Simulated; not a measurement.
# Simulated STM of V monolayer on Be(0001), started antiferromagnetic, part 2 of 3

Aim: Tersoff-Hamann images and vacuum spectra of V monolayer on Be(0001), started antiferromagnetic.

Plane-wave DFT, PBE, built-in PAW (the session's first sound run).

So far. Step 2 (Relaxation): The work function of the upper face is 6.00 eV.

### Step 3. Band densities for the images

This step: plane-wave DFT, PBE, built-in PAW; Tersoff-Hamann images.

In the Tersoff-Hamann model the current follows the density of the states between the Fermi level and the bias, at the tip's place. That density is a faint tail, so the mesh is dense, empty bands are added and converged tightly, and narrow windows give the spectrum.

input.yaml reads:

```yaml
crystal:
  lattice:
    - [4.58, 0.0, 0.0]
    - [1.145, 1.9831981747, 0.0]
    - [0.0, 0.0, 24.17686]
  atoms:
    - { symbol: Be, position: [0.0, 0.0, 0.3515758457] }
    - { symbol: Be, position: [0.5, 0.0, 0.3515758457] }
    - { symbol: Be, position: [0.33333333, 0.66666667, 0.4257879228] }
    - { symbol: Be, position: [0.83333333, 0.66666667, 0.4257879228] }
    - { symbol: Be, position: [-4.0e-10, 4.0e-10, 0.5004987674] }
    - { symbol: Be, position: [0.4999999988, 1.2e-09, 0.5004987507] }
    - { symbol: Be, position: [0.3333333981, 0.6666666019, 0.5755502225] }
    - { symbol: Be, position: [0.8333332647, 0.6666667353, 0.5755502242] }
    - { symbol: V, position: [4.03e-08, -4.03e-08, 0.6643883409], spin: 3.0 }
    - { symbol: V, position: [0.4999999802, 1.98e-08, 0.6643884794], spin: -3.0 }
magnetization:
  spin_polarized: true
kpoints:
  mp_grid: { grid: [18, 30, 1] }
hamiltonian:
  xc: pbe
scf:
  occupations: { method: fermi_dirac, width: 0.05 }
  convergence: { dr2_threshold: 1.0e-09 }
  n_extra_bands: 22
efield:
  axis: 3
  dipole_correction: true
  ramp_position: 0.97
  ramp_width: 0.06
output:
  band_densities:
    - { e_range: [-0.2, 0] }
    - { e_range: [-0.7, 0] }
    - { e_range: [-1.5, 0] }
    - { e_range: [0, 0.2] }
    - { e_range: [0, 0.7] }
    - { e_range: [0, 1.5] }
    - { e_range: [-2.0, -1.8] }
    - { e_range: [-1.8, -1.6] }
    - { e_range: [-1.6, -1.4] }
    - { e_range: [-1.4, -1.2] }
    - { e_range: [-1.2, -1.0] }
    - { e_range: [-1.0, -0.8] }
    - { e_range: [-0.8, -0.6] }
    - { e_range: [-0.6, -0.4] }
    - { e_range: [-0.4, -0.2] }
    - { e_range: [0.2, 0.4] }
    - { e_range: [0.4, 0.6] }
    - { e_range: [0.6, 0.8] }
    - { e_range: [0.8, 1.0] }
    - { e_range: [1.0, 1.2] }
    - { e_range: [1.2, 1.4] }
    - { e_range: [1.4, 1.6] }
    - { e_range: [1.6, 1.8] }
    - { e_range: [1.8, 2.0] }
  band_residual_tolerance: 0.0001
  dos: { projected: true, e_range: [-5, 4] }
  write_potential: true
  write_density: true
  volumetric_format: npy
```

Command:

```console
$ dft run input.yaml --threads 2 --pin off --max-ram 3072MiB --backend cpu --events-out ev --progress --plain --runs-dir out
```

Numbers of over 12 decimals in the logs are rounded to 6 here.

The program printed:

```text
Warning: crystal.symmetry: narrowed to the stabiliser of the k-point mesh — unitary ops 2 → 1; excluded 1 operation that carries a point of the 18×30×1 mesh (shift [0, 0, 0]) off the mesh (the run samples exactly the mesh kpoints.mp_grid names, as under crystal.symmetry.detect: false, and its converged state has the mesh's symmetry, not the crystal's; ε∞, the Born charges and the force constants of a linear response (`dielectric:` by the response, `phonons.method: dfpt`) are averaged over those of the crystal's operations that the state keeps within a tolerance, where `mesh_tensors`, `unaveraged_element` or `gamma_mean_max_change_ev_ang2` stands beside them; [rest of the remark cut]
[...]
Crystal: 10 atoms, lattice volume = 219.600 Å³
Basis set: ecut = 420 eV, 4315 PW (Γ)
Bands: 43, of which v1, the nominal top of the filled ones, is band 21 counted from 1 (20 counted from 0)
Symmetry: 1 space group operations
k-points: 272 of 540 (time reversal used)
[...]
Starting moments: Σ|m| = 6 μB on 2 of 10 sites
[...]
SCF iter   1: F=—  HF=-6564.091641 eV  |F-HF|=—  |Δ(HF+E_count)|=         —  Δρ=7.02e-2 (↑7.02e-2 ↓7.02e-2)  dr2=1.11e1  dr2_m=9.33e0  M=-0.001 μB ∫|m|=0.796 μB  β_m=0.30  ethr=3.10e-3  p=0.000 e·Å  D=2.58e-7 V/Å  ΔV_dip=-0.00 eV  dr2_dipole=8.47e-2  V_vac-E_F(+/−)=8.91/8.91 eV  ⟨swp⟩=10.3  Hψ=172092  notcnv=0  defer=3939
[...]
SCF iter  14: F=-6563.005704 eV  HF=-6563.005704 eV  |F-HF|=7.28e-10  |Δ(HF+E_count)|=  1.41e-10  Δρ=8.18e-8 (↑8.14e-8 ↓8.18e-8)  dr2=5.34e-10  dr2_m=2.32e-12  M=-0.000 μB ∫|m|=0.000 μB  ethr=2.38e-12  p=-0.036 e·Å  D=-2.95e-2 V/Å  ΔV_dip=0.71 eV  dr2_dipole=2.27e-10  V_vac-E_F(+/−)=6.03/5.32 eV  ⟨swp⟩=20.6  Hψ=168718  notcnv=0
SCF 1 converged in 14 iterations: F = -6563.005704 eV  dr2 = 5.34e-10
[...]
solved again in the potential of the output density, not every published eigenvalue holds within its bar: in spin ↑, 4514 eigenvalues moved, the lowest at band 0; the one that moved furthest (k=171, band 19), published at 0.505 eV, moved by -0.00024 eV, against a bar of 0.00013 eV; in spin ↓, 4513 eigenvalues moved, the lowest at band 0; the one that moved furthest (k=171, band 19), published at 0.505 eV, moved by -0 [...]
[...]
WARN: The input density's exchange-correlation potential varies sharply where the density is thin. Do not read a vacuum level from v_tot or v_xc, or from such a field of the output density. On a cell that repeats whose density bears no net charge and no dipole along the vacuum's axis use v_es (v_loc + v_h of the components); under efield.dipole_correction with no amplitude use v_es + v_field, which holds any external [...]
SCF converged after 14 iterations
the last check of whether an eigenvalue changes by more than its tolerance under the output density was not made (no_room)
Magnetization: -0.0000 μB (21.0000 up, 21.0000 down)
Absolute magnetization: 0.0000 μB (∫|ρ↑−ρ↓|, with the PAW one-centre terms)
[...]
Per-site moments (μB) at R_I (Å): [(-5.363142138196153e-7, 0.919351), (5.352887600902994e-7, 0.919351), (-1.451215886283806e-8, 0.919351), (1.4302488743039926e-8, 0.919351), (6.494408893994472e-8, 0.923361), (-6.423988221031436e-8, 0.923360), (-2.4105559729816077e-8, 0.926104), (2.3976084208536272e-8, 0.926104), (4.572756366319392e-7, 0.944625), (-4.7289067516006335e-7, 0.944625)]
Free energy (F): -6563.005704 eV
[...]
Internal energy: -6562.977421 eV  (E = F + TS)
E sigma→0 (E₀):  -6562.991563 eV
Entropy (-TS):   -0.028283 eV (-2.828 meV/atom)
Fermi energy:    0.977041 eV
Dipole field:    D = -0.029502 V/Å  (p = -0.035803 e·Å, saw-weighted, corrected)
Work function:   Φ+ = 6.0324 eV   Φ− = 5.3191 eV
[...]
--- Band table (eV; the first three rows and the last of 544) ---
  k-point 0 ↑: bands = [... 17 lower, -1.4062, -1.3267, -0.8713, 0.4458, 1.4269, 1.4271, 2.6933, 3.4451, ... 18 higher]
  k-point 1 ↑: bands = [... 17 lower, -1.3691, -1.2533, -0.8107, 0.4542, 1.3828, 1.4720, 2.6898, 3.4153, ... 18 higher]
  k-point 2 ↑: bands = [... 17 lower, -1.2583, -1.0552, -0.6296, 0.4765, 1.2575, 1.6062, 2.6782, 3.2898, ... 18 higher]
  k-point 271 ↓: bands = [... 17 lower, -0.2189, 1.0311, 1.0311, 1.4395, 1.4395, 1.8266, 1.8266, 3.2644, ... 18 higher]
--- Band densities, each state counted as filled ---
  window                                       electrons  max residual (eV)  cut levels
  e_range: [-0.2, 0]                 0.377778 + 0.377778             9.8e-6           0
  e_range: [-0.7, 0]                 1.757407 + 1.757407             9.8e-6           0
  e_range: [-1.5, 0]                 3.309259 + 3.309259             9.8e-6           0
  e_range: [0, 0.2]                  0.296296 + 0.296296             1.9e-5           0
  e_range: [0, 0.7]                  1.070370 + 1.070370             3.7e-5           0
  e_range: [0, 1.5]                  2.385185 + 2.385185             4.9e-5           0
  e_range: [-2, -1.8]                0.527778 + 0.527778             5.1e-6           0
  e_range: [-1.8, -1.6]              0.503704 + 0.503704             4.8e-6           0
  e_range: [-1.6, -1.4]              0.392593 + 0.392593             4.7e-6           0
  e_range: [-1.4, -1.2]              0.277778 + 0.277778             4.2e-6           0
  e_range: [-1.2, -1]                0.300000 + 0.300000             4.1e-6           0
  e_range: [-1, -0.8]                0.285185 + 0.285185             4.9e-6           0
  e_range: [-0.8, -0.6]              0.711111 + 0.711111             4.1e-6           0
  e_range: [-0.6, -0.4]              0.742593 + 0.742593             4.9e-6           0
  e_range: [-0.4, -0.2]              0.433333 + 0.433333             5.0e-6           0
  e_range: [0.2, 0.4]                0.296296 + 0.296296             2.7e-5           0
  e_range: [0.4, 0.6]                0.359259 + 0.359259             3.7e-5           0
  e_range: [0.6, 0.8]                0.262963 + 0.262963             4.6e-5           0
  e_range: [0.8, 1]                  0.274074 + 0.274074             4.9e-5           0
  e_range: [1, 1.2]                  0.314815 + 0.314815             3.5e-5           0
  e_range: [1.2, 1.4]                0.333333 + 0.333333             3.5e-5           0
  e_range: [1.4, 1.6]                0.466667 + 0.466667             3.5e-5           0
  e_range: [1.6, 1.8]                0.457407 + 0.457407             3.5e-5           0
  e_range: [1.8, 2]                  0.437037 + 0.437037             3.5e-5           0
```

Run time: 2.1 min. Hardware: 2 threads of AMD EPYC 9R45, shared host; peak memory 2.5 GiB; 4.1 min of CPU time.

This step gave:

```yaml
energy_at_zero_smearing: -6562.9916 eV
work_function_upper_face: 6.032 eV
work_function_lower_face: 5.319 eV
dipole_along_the_normal: -0.03580 e·Å
decay_constant_at_minus_0p2_v: 1.453 Å⁻¹
decay_constant_at_minus_0p7_v: 1.299 Å⁻¹
decay_constant_at_minus_1p5_v: 1.318 Å⁻¹
decay_constant_at_plus_0p2_v: 1.484 Å⁻¹
decay_constant_at_plus_0p7_v: 1.487 Å⁻¹
decay_constant_at_plus_1p5_v: 1.522 Å⁻¹
step_between_the_vacuum_levels: 0.7133 eV
```

Tip height over the top atom over a1 and a2. Constant current at the density 1.598e-05 e/Å^3, sample bias +0.2 V.

Ten even steps from '_' (2.986 Å) to '@' (3.015 Å):
```
____--++****==..____--++****==..
____::==**++--..____::==**++--..
....::==++++--::....::==++++--::
..::--==++++--::..::--==++++--::
::--==++++++--::::--==++++++--::
--==++****++------==++****++----
--==******++==----==******++==--
--++######++==----++######++==--
--++##%%%%**==----++##%%%%**==--
--++%%@@%%**==::--++%%@@%%**==::
--++%%@@@@##==::--++%%@@@@##==::
::==##@@@@##==::::==##@@@@##==::
..--**@@@@##==....--**@@@@##==..
__::++%%%%##==..__::++%%%%##==..
__..==##%%##==..__..==##%%##==..
__..--**##**==..__..--**##**==..
```
Columns: a1 from 0 to 0.938; rows upwards: a2 from 0 to 0.938.

Tip height over the top atom over a1 and a2. Constant current at the density 1.598e-05 e/Å^3, sample bias +0.2 V, tip polarisation 0.4 along the up spin.

Ten even steps from '_' (2.986 Å) to '@' (3.015 Å):
```
____--++****==..____--++****==..
____::==**++--..____::==**++--..
....::==++++--::....::==++++--::
..::--==++++--::..::--==++++--::
::--==++++++--::::--==++++++--::
--==++****++------==++****++----
--==******++==----==******++==--
--++######++==----++######++==--
--++##%%%%**==----++##%%%%**==--
--++%%@@%%**==::--++%%@@%%**==::
--++%%@@@@##==::--++%%@@@@##==::
::==##@@@@##==::::==##@@@@##==::
..--**@@@@##==....--**@@@@##==..
__::++%%%%##==..__::++%%%%##==..
__..==##%%##==..__..==##%%##==..
__..--**##**==..__..--**##**==..
```
Columns: a1 from 0 to 0.938; rows upwards: a2 from 0 to 0.938.

Tip height over the top atom over a1 and a2. Constant current at the density 5.880e-05 e/Å^3, sample bias +0.7 V.

Ten even steps from '0' (2.980 Å) to '9' (3.014 Å):
```
0135764201357642
1125775211257752
2235676422356764
4345676543456765
5555677655556776
6666677766666777
7777767777777677
7888766778887667
7899765678997656
6899865568998655
5799864457998644
4689863246898632
2579863125798631
1368863113688631
0257863002578630
0146763101467631
```
Columns: a1 from 0 to 0.938; rows upwards: a2 from 0 to 0.938.

Tip height over the top atom over a1 and a2. Constant current at the density 1.762e-04 e/Å^3, sample bias +1.5 V, tip polarisation 0.4 along the up spin.

Values in Å, 16 rows by 16 columns:
```
2.995 2.996 2.998 3.001 3.003 3.002 3.000 2.997 2.995 2.996 2.998 3.001 3.003 3.002 3.000 2.997
2.996 2.996 2.999 3.002 3.004 3.004 3.002 2.999 2.996 2.996 2.999 3.002 3.004 3.004 3.002 2.999
2.998 2.997 2.999 3.002 3.005 3.006 3.004 3.001 2.998 2.997 2.999 3.002 3.005 3.006 3.004 3.001
2.999 2.998 2.999 3.002 3.005 3.007 3.006 3.003 2.999 2.998 2.999 3.002 3.005 3.007 3.006 3.003
3.001 2.999 2.999 3.002 3.005 3.007 3.007 3.004 3.001 2.999 2.999 3.002 3.005 3.007 3.007 3.004
3.002 2.999 2.999 3.001 3.004 3.006 3.007 3.005 3.002 2.999 2.999 3.001 3.004 3.006 3.007 3.005
3.002 3.000 2.999 3.000 3.003 3.005 3.006 3.005 3.002 3.000 2.999 3.000 3.003 3.005 3.006 3.005
3.002 3.000 2.999 2.999 3.001 3.004 3.005 3.004 3.002 3.000 2.999 2.999 3.001 3.004 3.005 3.004
3.002 3.000 2.999 2.999 3.000 3.002 3.003 3.003 3.002 3.000 2.999 2.999 3.000 3.002 3.003 3.003
3.001 3.000 2.999 2.998 2.999 3.000 3.001 3.001 3.001 3.000 2.999 2.998 2.999 3.000 3.001 3.001
2.999 2.999 2.998 2.998 2.998 2.998 2.999 2.999 2.999 2.999 2.998 2.998 2.998 2.998 2.999 2.999
2.998 2.998 2.998 2.998 2.998 2.997 2.997 2.997 2.998 2.998 2.998 2.998 2.998 2.997 2.997 2.997
2.996 2.997 2.998 2.998 2.998 2.997 2.996 2.996 2.996 2.997 2.998 2.998 2.998 2.997 2.996 2.996
2.995 2.997 2.998 2.999 2.999 2.997 2.996 2.995 2.995 2.997 2.998 2.999 2.999 2.997 2.996 2.995
2.995 2.996 2.998 3.000 3.000 2.999 2.997 2.995 2.995 2.996 2.998 3.000 3.000 2.999 2.997 2.995
2.995 2.996 2.998 3.001 3.001 3.000 2.998 2.996 2.995 2.996 2.998 3.001 3.001 3.000 2.998 2.996
```
Columns: a1 from 0 to 0.938; rows upwards: a2 from 0 to 0.938.

The density is 1.0e-7 e/Å³ all over the map of a1 and a2.

Local density of states 4 A over the top atom against energy, zero at the Fermi level; values in e/(Å³ eV):

| energy (eV) | mean over the cell | over the first top atom | over the second top atom | over V (atom 9) | over Be (atom 7) |
| --- | --- | --- | --- | --- | --- |
| -1.90 | 2.6e-6 | 2.3e-6 | 2.3e-6 | 2.3e-6 | 2.7e-6 |
| -1.70 | 1.9e-6 | 1.8e-6 | 1.8e-6 | 1.8e-6 | 2.0e-6 |
| -1.50 | 1.4e-6 | 1.3e-6 | 1.3e-6 | 1.3e-6 | 1.5e-6 |
| -1.30 | 2.3e-7 | 1.8e-7 | 1.8e-7 | 1.8e-7 | 2.6e-7 |
| -1.10 | 2.4e-6 | 2.3e-6 | 2.3e-6 | 2.3e-6 | 2.5e-6 |
| -0.90 | 7.1e-6 | 6.9e-6 | 6.9e-6 | 6.9e-6 | 7.2e-6 |
| -0.70 | 5.9e-5 | 5.8e-5 | 5.8e-5 | 5.8e-5 | 5.9e-5 |
| -0.50 | 5.5e-4 | 5.5e-4 | 5.5e-4 | 5.5e-4 | 5.5e-4 |
| -0.30 | 3.2e-5 | 3.2e-5 | 3.2e-5 | 3.2e-5 | 3.2e-5 |
| -0.10 | 1.0e-5 | 1.0e-5 | 1.0e-5 | 1.0e-5 | 1.0e-5 |
| 0.10 | 4.2e-6 | 4.2e-6 | 4.2e-6 | 4.2e-6 | 4.2e-6 |
| 0.30 | 5.0e-6 | 4.9e-6 | 4.9e-6 | 4.9e-6 | 5.0e-6 |
| 0.50 | 3.5e-6 | 3.4e-6 | 3.4e-6 | 3.4e-6 | 3.6e-6 |
| 0.70 | 5.3e-6 | 5.2e-6 | 5.2e-6 | 5.2e-6 | 5.4e-6 |
| 0.90 | 4.3e-6 | 4.2e-6 | 4.2e-6 | 4.2e-6 | 4.4e-6 |
| 1.10 | 6.8e-6 | 6.7e-6 | 6.7e-6 | 6.7e-6 | 7.0e-6 |
| 1.30 | 8.4e-6 | 8.5e-6 | 8.5e-6 | 8.5e-6 | 8.5e-6 |
| 1.50 | 9.7e-6 | 1.0e-5 | 1.0e-5 | 1.0e-5 | 9.9e-6 |
| 1.70 | 5.3e-6 | 6.5e-6 | 6.5e-6 | 6.5e-6 | 5.9e-6 |
| 1.90 | 6.6e-6 | 7.5e-6 | 7.5e-6 | 7.5e-6 | 6.2e-6 |

Table of spin polarisation of the vacuum states at 4 A by energy, zero at the Fermi level:

```
energy (eV)  mean over the cell  over the first top atom  over the second top atom  over V (atom 9)  over Be (atom 7)
      -1.90              2.2e-7                   3.1e-6                   -2.4e-6           3.1e-6           -1.9e-6
      -1.70             -4.0e-7                   9.9e-7                   -1.9e-6           9.9e-7           -3.4e-7
      -1.50              9.3e-8                   7.2e-7                   -4.8e-7           7.2e-7            9.4e-7
      -1.30              6.5e-7                   3.9e-6                   -2.9e-6           3.9e-6           -3.3e-6
      -1.10             -2.0e-7                  -6.3e-7                    1.7e-7          -6.3e-7            2.9e-6
      -0.90             -8.8e-8                  -3.7e-7                    1.5e-7          -3.7e-7            7.3e-7
      -0.70             -1.4e-8                   2.1e-6                   -2.1e-6           2.1e-6           -4.3e-7
      -0.50             6.9e-10                   5.6e-7                   -5.6e-7           5.6e-7           -2.7e-7
      -0.30              5.3e-8                  -7.0e-7                    8.3e-7          -7.0e-7           -2.9e-7
      -0.10             -8.5e-8                  -8.8e-7                    6.6e-7          -8.8e-7            5.0e-7
       0.10              2.3e-7                  -2.7e-6                    3.1e-6          -2.7e-6            2.0e-6
       0.30             -1.2e-6                   1.4e-6                   -2.9e-6           1.4e-6           -1.5e-6
       0.50             -6.8e-7                  -5.2e-6                    3.3e-6          -5.2e-6            6.3e-6
       0.70             -1.2e-6                  -1.3e-6                    3.1e-6          -1.3e-6            2.6e-7
       0.90              3.3e-7                  -2.3e-6                    2.2e-6          -2.3e-6            2.0e-6
       1.10              1.8e-7                  -3.0e-6                    1.4e-6          -3.0e-6            2.5e-6
       1.30             -1.6e-6                  -4.5e-6                    2.7e-6          -4.5e-6           -3.7e-6
       1.50             -1.1e-6                  -4.9e-6                    1.3e-6          -4.9e-6           -3.2e-6
       1.70              3.8e-7                  -5.1e-6                    3.3e-6          -5.1e-6            4.3e-6
       1.90              7.6e-7                   2.5e-6                   -1.3e-6           2.5e-6            1.9e-6
```

States from 0 to 0.7 eV. The planar mean of the window's density by height over the top atom:

```
height over the top atom (Å)  planar mean of the window's density (e/Å³)
                        1.50                                     0.00416
                        1.75                                     0.00212
                        2.00                                     0.00105
                        2.25                                      5.2e-4
                        2.50                                      2.5e-4
                        2.75                                      1.2e-4
                        3.00                                      5.9e-5
                        3.25                                      2.8e-5
                        3.50                                      1.4e-5
                        3.75                                      6.5e-6
                        4.00                                      3.1e-6
                        4.25                                      1.5e-6
                        4.50                                      7.0e-7
                        4.75                                      3.3e-7
                        5.00                                      1.5e-7
                        5.25                                      7.1e-8
                        5.50                                      3.3e-8
                        5.75                                      1.6e-8
                        6.00                                      7.2e-9
                        6.25                                      3.4e-9
                        6.50                                      1.6e-9
                        6.75                                     7.5e-10
```

Projected DOS per atom over height of the atomic layer and energy from the Fermi level. Layers: Be2 Be2 Be2 Be2 V2 from below.

Ten even steps from '_' (0.01 states/eV) to '@' (1.80 states/eV), each cell a mean:
```
________--
________##
..____..@@
______..%%
________%%
________##
________##
________++
________**
________++
________@@
________%%
________::
________++
..______%%
________%%
________**
..______**
________==
________::
________..
__________
```
Columns: height of the atomic layer (Å) from 8.5 to 16.1 (not evenly spaced); rows upwards: energy from the Fermi level (eV) from -4.97 to 3.92.

Band density in the ca plane at fractional y = 0.000, with atoms of Be and V within 0.2 Å of it.

Ten steps, logarithmic in the rise over the least value, from '0' (0.00 Å⁻³) to '9' (0.20 Å⁻³), each cell a mean:
```
12232223333322111112223589753100000000000000
11233222332222221111222357532100000000000000
11233222222112221111112345432100000000000000
11233222332222221111122356532100000000000000
12233223333222221112223478642100000000000000
12332233333322111112234689863100000000000000
12232223333222111112223589753100000000000000
11233222332222221111222357532100000000000000
11233222222112221111112345432100000000000000
11233222332222221111122356532100000000000000
12233223333222221112223468642100000000000000
12332233333322111112234689863100000000000000
```
Columns run along c (16.0 Å, from fractional 0.29 to 0.95 of the cell), rows up along a (4.6 Å). Atoms in or near the plane, at fractional coordinates: Be at (0.35, 0.00), Be at (0.35, 0.50), Be at (0.50, 0.00), Be at (0.50, 0.50), V at (0.66, 0.00), V at (0.66, 0.50).

Band density in the ca plane at fractional y = 0.000, with atoms of Be and V within 0.2 Å of it.

Ten steps, logarithmic in the rise over the least value, from '0' (0.00 Å⁻³) to '9' (0.83 Å⁻³), each cell a mean:
```
01232222333222111122233689765321000000000000
01233222232222222112222356554321000000000000
01233222222112222111211244444321000000000000
01233222222212222111222345544321000000000000
01233222333222221112223578654321000000000000
01232222333222111122334799865421000000000000
01232222333222111122233689765321000000000000
01233222232222222112222356554321000000000000
01233222222112222111211244444321000000000000
01233222222212222111222345544321000000000000
01233222333222221112223478654321000000000000
01232122333222111122334799865421000000000000
```
Columns run along c (16.0 Å, from fractional 0.29 to 0.95 of the cell), rows up along a (4.6 Å). Atoms in or near the plane, at fractional coordinates: Be at (0.35, 0.00), Be at (0.35, 0.50), Be at (0.50, 0.00), Be at (0.50, 0.50), V at (0.66, 0.00), V at (0.66, 0.50).

(Part 2 of 3 ends here.)

[Logs are printed without paths, hosts, clocks, repeated set-up lines and the standing remarks that a program may print on its own settings, such as how far it seeks lower states.]

[Hosts, paths, dates, database ids (printed as entryN), source tags and the programs' standing remarks are cut or masked in the printed files.]
